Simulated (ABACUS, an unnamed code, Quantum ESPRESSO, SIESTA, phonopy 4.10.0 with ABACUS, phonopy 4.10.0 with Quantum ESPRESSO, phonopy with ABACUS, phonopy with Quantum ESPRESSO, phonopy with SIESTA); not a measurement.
**KH3Pb (Pm-3m): zone-centre modes from displaced atoms**

Is this structure of KH3Pb (Pm-3m) stable at the zone centre, and do the programs agree?

Program: Quantum ESPRESSO 7.5. Level of theory: DFT LDA, scalar-relativistic, plane waves, PseudoDojo norm-conserving pseudopotentials (first level). Results are calculated unless marked as measured.

Most raw output is cut from this account.

The structure was built from a prototype and need not be the compound's stable phase.

### 1. Starting point

It takes space group Pm-3m (No. 221, cubic). Conventional cell: a = 4.978 Å, b = 4.978 Å, c = 4.978 Å, α = 90.00°, β = 90.00°, γ = 90.00°. Nearest to K lie 12 H at 3.52 Å. Nearest to Pb lie 6 H at 2.49 Å. H has 2 Pb at 2.49 Å nearest. Farther neighbours are not listed.

Structure file:

```cif
data_structure
_symmetry_space_group_name_H-M 'P 1'
_symmetry_Int_Tables_number 1
_cell_length_a 4.9784
_cell_length_b 4.9784
_cell_length_c 4.9784
_cell_angle_alpha 90.000
_cell_angle_beta 90.000
_cell_angle_gamma 90.000
_cell_volume 123.39
loop_
_atom_site_label
_atom_site_type_symbol
_atom_site_fract_x
_atom_site_fract_y
_atom_site_fract_z
_atom_site_occupancy
K1 K 0.00000 0.00000 0.00000 1
Pb2 Pb 0.50000 0.50000 0.50000 1
H3 H 0.50000 0.50000 0.00000 1
H4 H 0.50000 0.00000 0.50000 1
H5 H 0.00000 0.50000 0.50000 1
```

### 2. A first look

A cheap run with smearing and empty bands tells whether the crystal has a gap, which sets the smearing width and the k meshes later on.

This step: DFT LDA, scalar-relativistic, plane waves, PAW; PAW set soft_1 (unnamed code).

Input file input.yaml:

```yaml
crystal:
  lattice:
    - [4.9784, 0.0, 0.0]
    - [0.0, 4.9784, 0.0]
    - [0.0, 0.0, 4.9784]
  atoms:
    - { symbol: K, position: [0.0, 0.0, 0.0] }
    - { symbol: Pb, position: [0.5, 0.5, 0.5] }
    - { symbol: H, position: [0.5, 0.5, 0.0] }
    - { symbol: H, position: [0.5, 0.0, 0.5] }
    - { symbol: H, position: [0.0, 0.5, 0.5] }
kpoints:
  mp_grid: { grid: [4, 4, 4] }
hamiltonian:
  xc: lda
  pseudopotentials: { kind: paw, paw: { folder: soft_1 }, xc_functional: pbe }
scf:
  occupations: { method: gaussian, width: 0.1 }
output:
  forces: true
  stress: true
  eigenvalues: true
```

On the command line:

```
dft run input.yaml --threads 2 --pin off --max-ram 5120MiB --backend cpu --events-out ev --progress --plain --runs-dir out
```

Wall time 1 s (2 threads of AMD EPYC 7B13 (Zen 3), shared host); peak memory 0.35 GiB.

Worked out from the results:

| Item | Value |
| --- | --- |
| pressure | -4.955 GPa |
| gap on the k-mesh | 0.9045 eV |
| volume per atom | 24.68 Å³ |

A gap of 0.90 eV opens on this mesh, so the crystal is taken as an insulator; the start stands at -5.0 GPa.

### 3. The level's own cell, Quantum ESPRESSO LDA

A level has its own equilibrium cell, which is sought here; levels that aren't relaxed below take the first one's cell. Plane waves with PseudoDojo NC potentials: the basis doesn't move with the atoms and converges with the cutoff.

This step: DFT LDA, scalar-relativistic, plane waves, PseudoDojo norm-conserving pseudopotentials (Quantum ESPRESSO 7.5).

Input file relax.py:

```python
import os
import numpy as np
from ase.io import read, write
from ase.calculators.espresso import Espresso, EspressoProfile
from ase.constraints import FixSymmetry
from ase.optimize import BFGS
from ase.filters import FrechetCellFilter

def calculator(label):
    return Espresso(profile=EspressoProfile(command='mpirun -n 2 pw.x -nk 2', pseudo_dir=os.path.abspath('pseudo')), directory=label,
                    pseudopotentials={'K': 'K.upf', 'Pb': 'Pb.upf', 'H': 'H.upf'}, kpts=(6, 6, 6),
                    input_data=dict(ecutwfc=77.0, ecutrho=308.0, occupations='smearing', smearing='gaussian', degauss=0.002, conv_thr=1e-10,
                                    mixing_beta=0.7, electron_maxstep=200, tprnfor=True, tstress=True))

atoms = read('POSCAR')
atoms.set_constraint(FixSymmetry(atoms, symprec=1e-3))
atoms.calc = calculator('relax')
opt = BFGS(FrechetCellFilter(atoms), trajectory='relax.traj')
if not opt.run(fmax=0.002, steps=80):
    raise RuntimeError('relaxation not converged')
print('cell', atoms.cell.cellpar().round(4), 'volume per atom', round(atoms.get_volume() / len(atoms), 4))
```

Input file POSCAR:

```
K  Pb H 
 1.0000000000000000
     4.9783999999999997    0.0000000000000000    0.0000000000000000
     0.0000000000000000    4.9783999999999997    0.0000000000000000
     0.0000000000000000    0.0000000000000000    4.9783999999999997
 K   Pb  H  
   1   1   3
Direct
  0.0000000000000000  0.0000000000000000  0.0000000000000000
  0.5000000000000000  0.5000000000000000  0.5000000000000000
  0.5000000000000000  0.5000000000000000  0.0000000000000000
  0.5000000000000000  0.0000000000000000  0.5000000000000000
  0.0000000000000000  0.5000000000000000  0.5000000000000000
```

On the command line:

```
python relax.py
```

Step by step:

```
step  energy less that of the first step (eV)  volume (Å³)
   1                                   0.0000       123.39
   2                                  -0.0291       122.51
   3                                  -0.4557       108.66
   4                                  -0.7323        96.37
   5                                  -0.8267        85.48
   6                                  -0.8268        85.77
   7                                  -0.8268        85.72
```

```
conventional cell, symmetrised  before  after   change
                         a (Å)   4.978  4.409  -11.4 %
                         b (Å)   4.978  4.409  -11.4 %
                         c (Å)   4.978  4.409  -11.4 %
              volume (Å³/atom)   24.68  17.14  -30.5 %
```

The relaxed structure:

```
K Pb H
1.0
     4.40921    0.00000    0.00000
     0.00000    4.40921    0.00000
     0.00000    0.00000    4.40921
K Pb H
1 1 3
Cartesian
  0.0000 0.0000 0.0000
  2.2046 2.2046 2.2046
  2.2046 2.2046 0.0000
  2.2046 0.0000 2.2046
  0.0000 2.2046 2.2046
```

Numbers from this step:

| Item | Value |
| --- | --- |
| volume per atom | 17.14 Å³ |

The cutoff is raised for this step, since the stress converges more slowly than the forces and a low one would shrink the cell.

### 4. Displaced cells, Quantum ESPRESSO LDA (own cell)

At the zone centre all cells move alike, so single atoms of the unit cell are moved, by 0.01 Å along the few directions that symmetry leaves unlike.

Input file forces.py:

```python
import os
import numpy as np
from ase.io import read, write
from ase.calculators.espresso import Espresso, EspressoProfile
from glob import glob

def calculator(label):
    return Espresso(profile=EspressoProfile(command='mpirun -n 2 pw.x -nk 2', pseudo_dir=os.path.abspath('pseudo')), directory=label,
                    pseudopotentials={'K': 'K.upf', 'Pb': 'Pb.upf', 'H': 'H.upf'}, kpts=(6, 6, 6),
                    input_data=dict(ecutwfc=64.0, ecutrho=256.0, occupations='smearing', smearing='gaussian', degauss=0.002, conv_thr=1e-10,
                                    mixing_beta=0.7, electron_maxstep=200, tprnfor=True, tstress=False))

forces = []
for name in sorted(glob('POSCAR-*')):
    atoms = read(name, format='vasp')
    atoms.calc = calculator(name.replace('POSCAR', 'disp'))
    forces.append(atoms.get_forces())
    print(name, 'energy', round(atoms.get_potential_energy(), 6), 'eV  largest force', round(float(abs(forces[-1]).max()), 5), 'eV/A', flush=True)
np.save('forces.npy', np.array(forces))
```

Input file POSCAR:

```
K  Pb H 
 1.0000000000000000
     4.4092135000000008    0.0000000000000000    0.0000000000000000
     0.0000000000000000    4.4092135000000008    0.0000000000000000
     0.0000000000000000    0.0000000000000000    4.4092135000000008
 K   Pb  H  
   1   1   3
Direct
  0.0000000000000000  0.0000000000000000  0.0000000000000000
  0.5000000000000000  0.5000000000000000  0.5000000000000000
  0.5000000000000000  0.5000000000000000  0.0000000000000000
  0.5000000000000000  0.0000000000000000  0.5000000000000000
  0.0000000000000000  0.5000000000000000  0.5000000000000000
```

Input file displace.py:

```python
import phonopy
from phonopy.interface.calculator import read_crystal_structure, write_supercells_with_displacements

cell, info = read_crystal_structure('POSCAR', interface_mode='vasp')
ph = phonopy.Phonopy(cell, supercell_matrix=[1, 1, 1], primitive_matrix='P')
ph.generate_displacements(distance=0.01)
write_supercells_with_displacements('vasp', ph.supercell, ph.supercells_with_displacements)
ph.save('phonopy_disp.yaml')
print(len(ph.supercells_with_displacements), 'displaced supercells of', len(ph.supercell), 'atoms')
```

On the command line:

```
python displace.py
python forces.py
```

The largest force components lie between 0.0096 and 0.024 eV/Å.

### 5. From forces to phonons, Quantum ESPRESSO LDA (own cell)

Forces over shifts give the constants, symmetry fills in the rest, and the drift of the forces is removed so that the acoustic modes vanish at Γ.

Input file phonons.py:

```python
import numpy as np
import phonopy

ph = phonopy.load('phonopy_disp.yaml', produce_fc=False, is_nac=False)
f = np.load('forces.npy')
ph.forces = f - f.mean(axis=1, keepdims=True)
ph.produce_force_constants()
ph.symmetrize_force_constants()
ph.run_qpoints([[0, 0, 0]])
print('THz', np.round(ph.qpoints.frequencies[0], 3))
ph.set_irreps([0, 0, 0], degeneracy_tolerance=0.05)
ph.show_irreps()
```

On the command line:

```
python phonons.py
```

Worked out from the results:

- highest optical zone-centre mode (no LO-TO term): 335.0 cm⁻¹
- lowest optical zone-centre mode: -982.5 cm⁻¹

No LO-TO term; unit eigenvectors of the mass-weighted matrix. The modes at Γ (shares of kinetic energy by element, %) (negative means imaginary):

```
mode  frequency (cm⁻¹)  symmetry  K %  Pb %  H %
   1            -982.5       T1u    0     0  100
   2            -982.5       T1u    0     0  100
   3            -982.5       T1u    0     0  100
   4             -85.1       T2u    0     0  100
   5             -85.1       T2u    0     0  100
   6             -85.1       T2u    0     0  100
   7               0.0       T1u   16    83    1
   8               0.0       T1u   16    83    1
   9               0.0       T1u   16    83    1
  10              44.9       T1u   83    15    2
  11              44.9       T1u   83    15    2
  12              44.9       T1u   83    15    2
  13             335.0       T1u    1     2   97
  14             335.0       T1u    1     2   97
  15             335.0       T1u    1     2   97
```

Displacements in mode 3 (-982.5 cm⁻¹), the largest set to 1:
```
K1   0.00  0.00  0.00
Pb2  0.00  0.00  0.00
H3   0.00 -0.06  1.00
H4   0.00  0.39 -0.14
H5   0.00 -0.06 -0.14
```

Displacements in mode 6 (-85.1 cm⁻¹), the largest set to 1:
```
K1   0.00  0.00  0.00
Pb2  0.00  0.00  0.00
H3  -0.35  0.80  0.00
H4   0.35  0.00 -1.00
H5   0.00 -0.80  1.00
```

The lowest optical mode at Γ is imaginary, 982i cm⁻¹.

### 6. Displaced cells, ABACUS LDA

Plane waves with PseudoDojo NC potentials: the basis doesn't move with the atoms and converges with the cutoff.

This step: DFT LDA, scalar-relativistic, plane waves, PseudoDojo norm-conserving pseudopotentials (ABACUS 3.10.1).

Input file forces.py:

```python
import os
import numpy as np
from ase.io import read, write
import re
import subprocess
from ase.calculators.calculator import Calculator, all_changes
from ase.data import atomic_masses, atomic_numbers
from ase.units import Bohr, GPa
from glob import glob

INPUT = """INPUT_PARAMETERS
calculation scf
basis_type pw
dft_functional lda
ecutwfc 64.0
pseudo_dir ../pseudo
smearing_method gauss
smearing_sigma 0.002
scf_thr 1e-10
scf_nmax 200
mixing_type broyden
mixing_beta 0.5
symmetry 1
cal_force 1
cal_stress 0
"""
KPT = "K_POINTS\n0\nGamma\n6 6 6 0 0 0\n"


class Abacus(Calculator):
    implemented_properties = ['energy', 'free_energy', 'forces', 'stress']

    def calculate(self, atoms=None, properties=None, system_changes=all_changes):
        super().calculate(atoms, properties, system_changes)
        a, d = self.atoms, self.directory
        elements = list(dict.fromkeys(a.symbols))
        stru = 'ATOMIC_SPECIES\n' + ''.join(f'{e} {atomic_masses[atomic_numbers[e]]:.4f} {e}.upf\n' for e in elements)
        stru += f'\nLATTICE_CONSTANT\n{1 / Bohr:.10f}\n\nLATTICE_VECTORS\n' + ''.join('%.10f %.10f %.10f\n' % tuple(v) for v in a.cell)
        stru += '\nATOMIC_POSITIONS\nDirect\n'
        for e in elements:
            x = a.get_scaled_positions(wrap=False)[a.symbols == e]
            stru += f'\n{e}\n0.0\n{len(x)}\n' + ''.join('%.10f %.10f %.10f 1 1 1\n' % tuple(v) for v in x)
        os.makedirs(d, exist_ok=True)
        for name, text in (('INPUT', INPUT), ('KPT', KPT), ('STRU', stru)):
            open(f'{d}/{name}', 'w').write(text)
        subprocess.run('abacus > abacus.out', shell=True, cwd=d, check=True)
        log = open(f'{d}/OUT.ABACUS/running_scf.log').read()
        if 'convergence has not been achieved' in log:
            raise RuntimeError('SCF not converged')
        rows = lambda head, n, k: np.array([l.split()[-3:] for l in log.split(head)[-1].split('\n') if len(l.split()) == k and re.search(r'\d\.\d', l)][:n], float)
        self.results['energy'] = self.results['free_energy'] = float(re.findall(r'!FINAL_ETOT_IS\s+(\S+)', log)[-1])
        self.results['forces'] = rows('TOTAL-FORCE (eV/Angstrom)', len(a), 4)
        if 'TOTAL-STRESS' in log:
            self.results['stress'] = -rows('TOTAL-STRESS (KBAR)', 3, 3).flat[[0, 4, 8, 5, 2, 1]] * 0.1 * GPa


def calculator(label):
    return Abacus(directory=label)

forces = []
for name in sorted(glob('POSCAR-*')):
    atoms = read(name, format='vasp')
    atoms.calc = calculator(name.replace('POSCAR', 'disp'))
    forces.append(atoms.get_forces())
    print(name, 'energy', round(atoms.get_potential_energy(), 6), 'eV  largest force', round(float(abs(forces[-1]).max()), 5), 'eV/A', flush=True)
np.save('forces.npy', np.array(forces))
```

POSCAR is that of step 4.

displace.py is that of step 4.

On the command line:

```
python displace.py
OMP_NUM_THREADS=2 python forces.py
```

Hardware: 2 threads.

Worked out from the results:

* net force left over, by displaced cell: 0, 0, 0 eV/Å

The largest force components lie between 0.010 and 0.024 eV/Å.

### 7. From forces to phonons, ABACUS LDA

phonons.py is that of step 5.

On the command line:

```
python phonons.py
```

Worked out from the results:

```yaml
highest_optical_zone_centre_mode_no_lo_to_term: 330.3 cm⁻¹
lowest_optical_zone_centre_mode: -982.7 cm⁻¹
```

No LO-TO term; unit eigenvectors of the mass-weighted matrix. Modes at Γ, with each element's share of the kinetic energy (negative means imaginary):

```
mode  frequency (cm⁻¹)  symmetry  K %  Pb %  H %
   1            -982.7       T1u    0     0  100
   2            -982.7       T1u    0     0  100
   3            -982.7       T1u    0     0  100
   4             -96.9       T2u    0     0  100
   5             -96.9       T2u    0     0  100
   6             -96.9       T2u    0     0  100
   7               0.0       T1u   16    83    1
   8               0.0       T1u   16    83    1
   9               0.0       T1u   16    83    1
  10              45.1       T1u   83    14    2
  11              45.1       T1u   83    14    2
  12              45.1       T1u   83    14    2
  13             330.3       T1u    1     2   97
  14             330.3       T1u    1     2   97
  15             330.3       T1u    1     2   97
```

The highest optical mode goes from 335 cm⁻¹ in the first level to 330 cm⁻¹ in the same cell.

### 8. Side by side: Quantum ESPRESSO LDA PseudoDojo 64 (own cell) and ABACUS LDA PseudoDojo 64

Both runs label their modes, so like is set beside like.

Worked out from the results:

- root-mean-square difference: 6.37 cm⁻¹
- largest difference: 11.83 cm⁻¹

Optical modes, paired by symmetry label. Frequencies side by side, by row:

```
q (reciprocal lattice)  mode  Quantum ESPRESSO LDA PseudoDojo 64 (own cell) (cm⁻¹)  ABACUS LDA PseudoDojo 64 (cm⁻¹)
                 0 0 0     1                                                -982.5                           -982.7
                 0 0 0     2                                                -982.5                           -982.7
                 0 0 0     3                                                -982.5                           -982.7
                 0 0 0     4                                                -85.09                           -96.92
                 0 0 0     5                                                -85.09                           -96.92
                 0 0 0     6                                                -85.09                           -96.92
                 0 0 0    10                                                 44.86                            45.09
                 0 0 0    11                                                 44.86                            45.09
                 0 0 0    12                                                 44.86                            45.09
                 0 0 0    13                                                   335                            330.3
                 0 0 0    14                                                   335                            330.3
                 0 0 0    15                                                   335                            330.3
```

The largest difference on the solved modes is 11.8 cm⁻¹, 1.2 % of the first level's largest frequency in size, on a mode that goes from 85i to 97i cm⁻¹.

(Part 1 of 2 ends here.)

[Host names and launcher messages were left out of these logs when they were recorded.]

[Logs are printed without paths, hosts, clocks, repeated set-up lines and the standing remarks that a program may print on its own settings, such as how far it seeks lower states.]

[Hosts, paths, dates, database ids (printed as entryN), source tags and the programs' standing remarks are cut or masked in the printed files.]
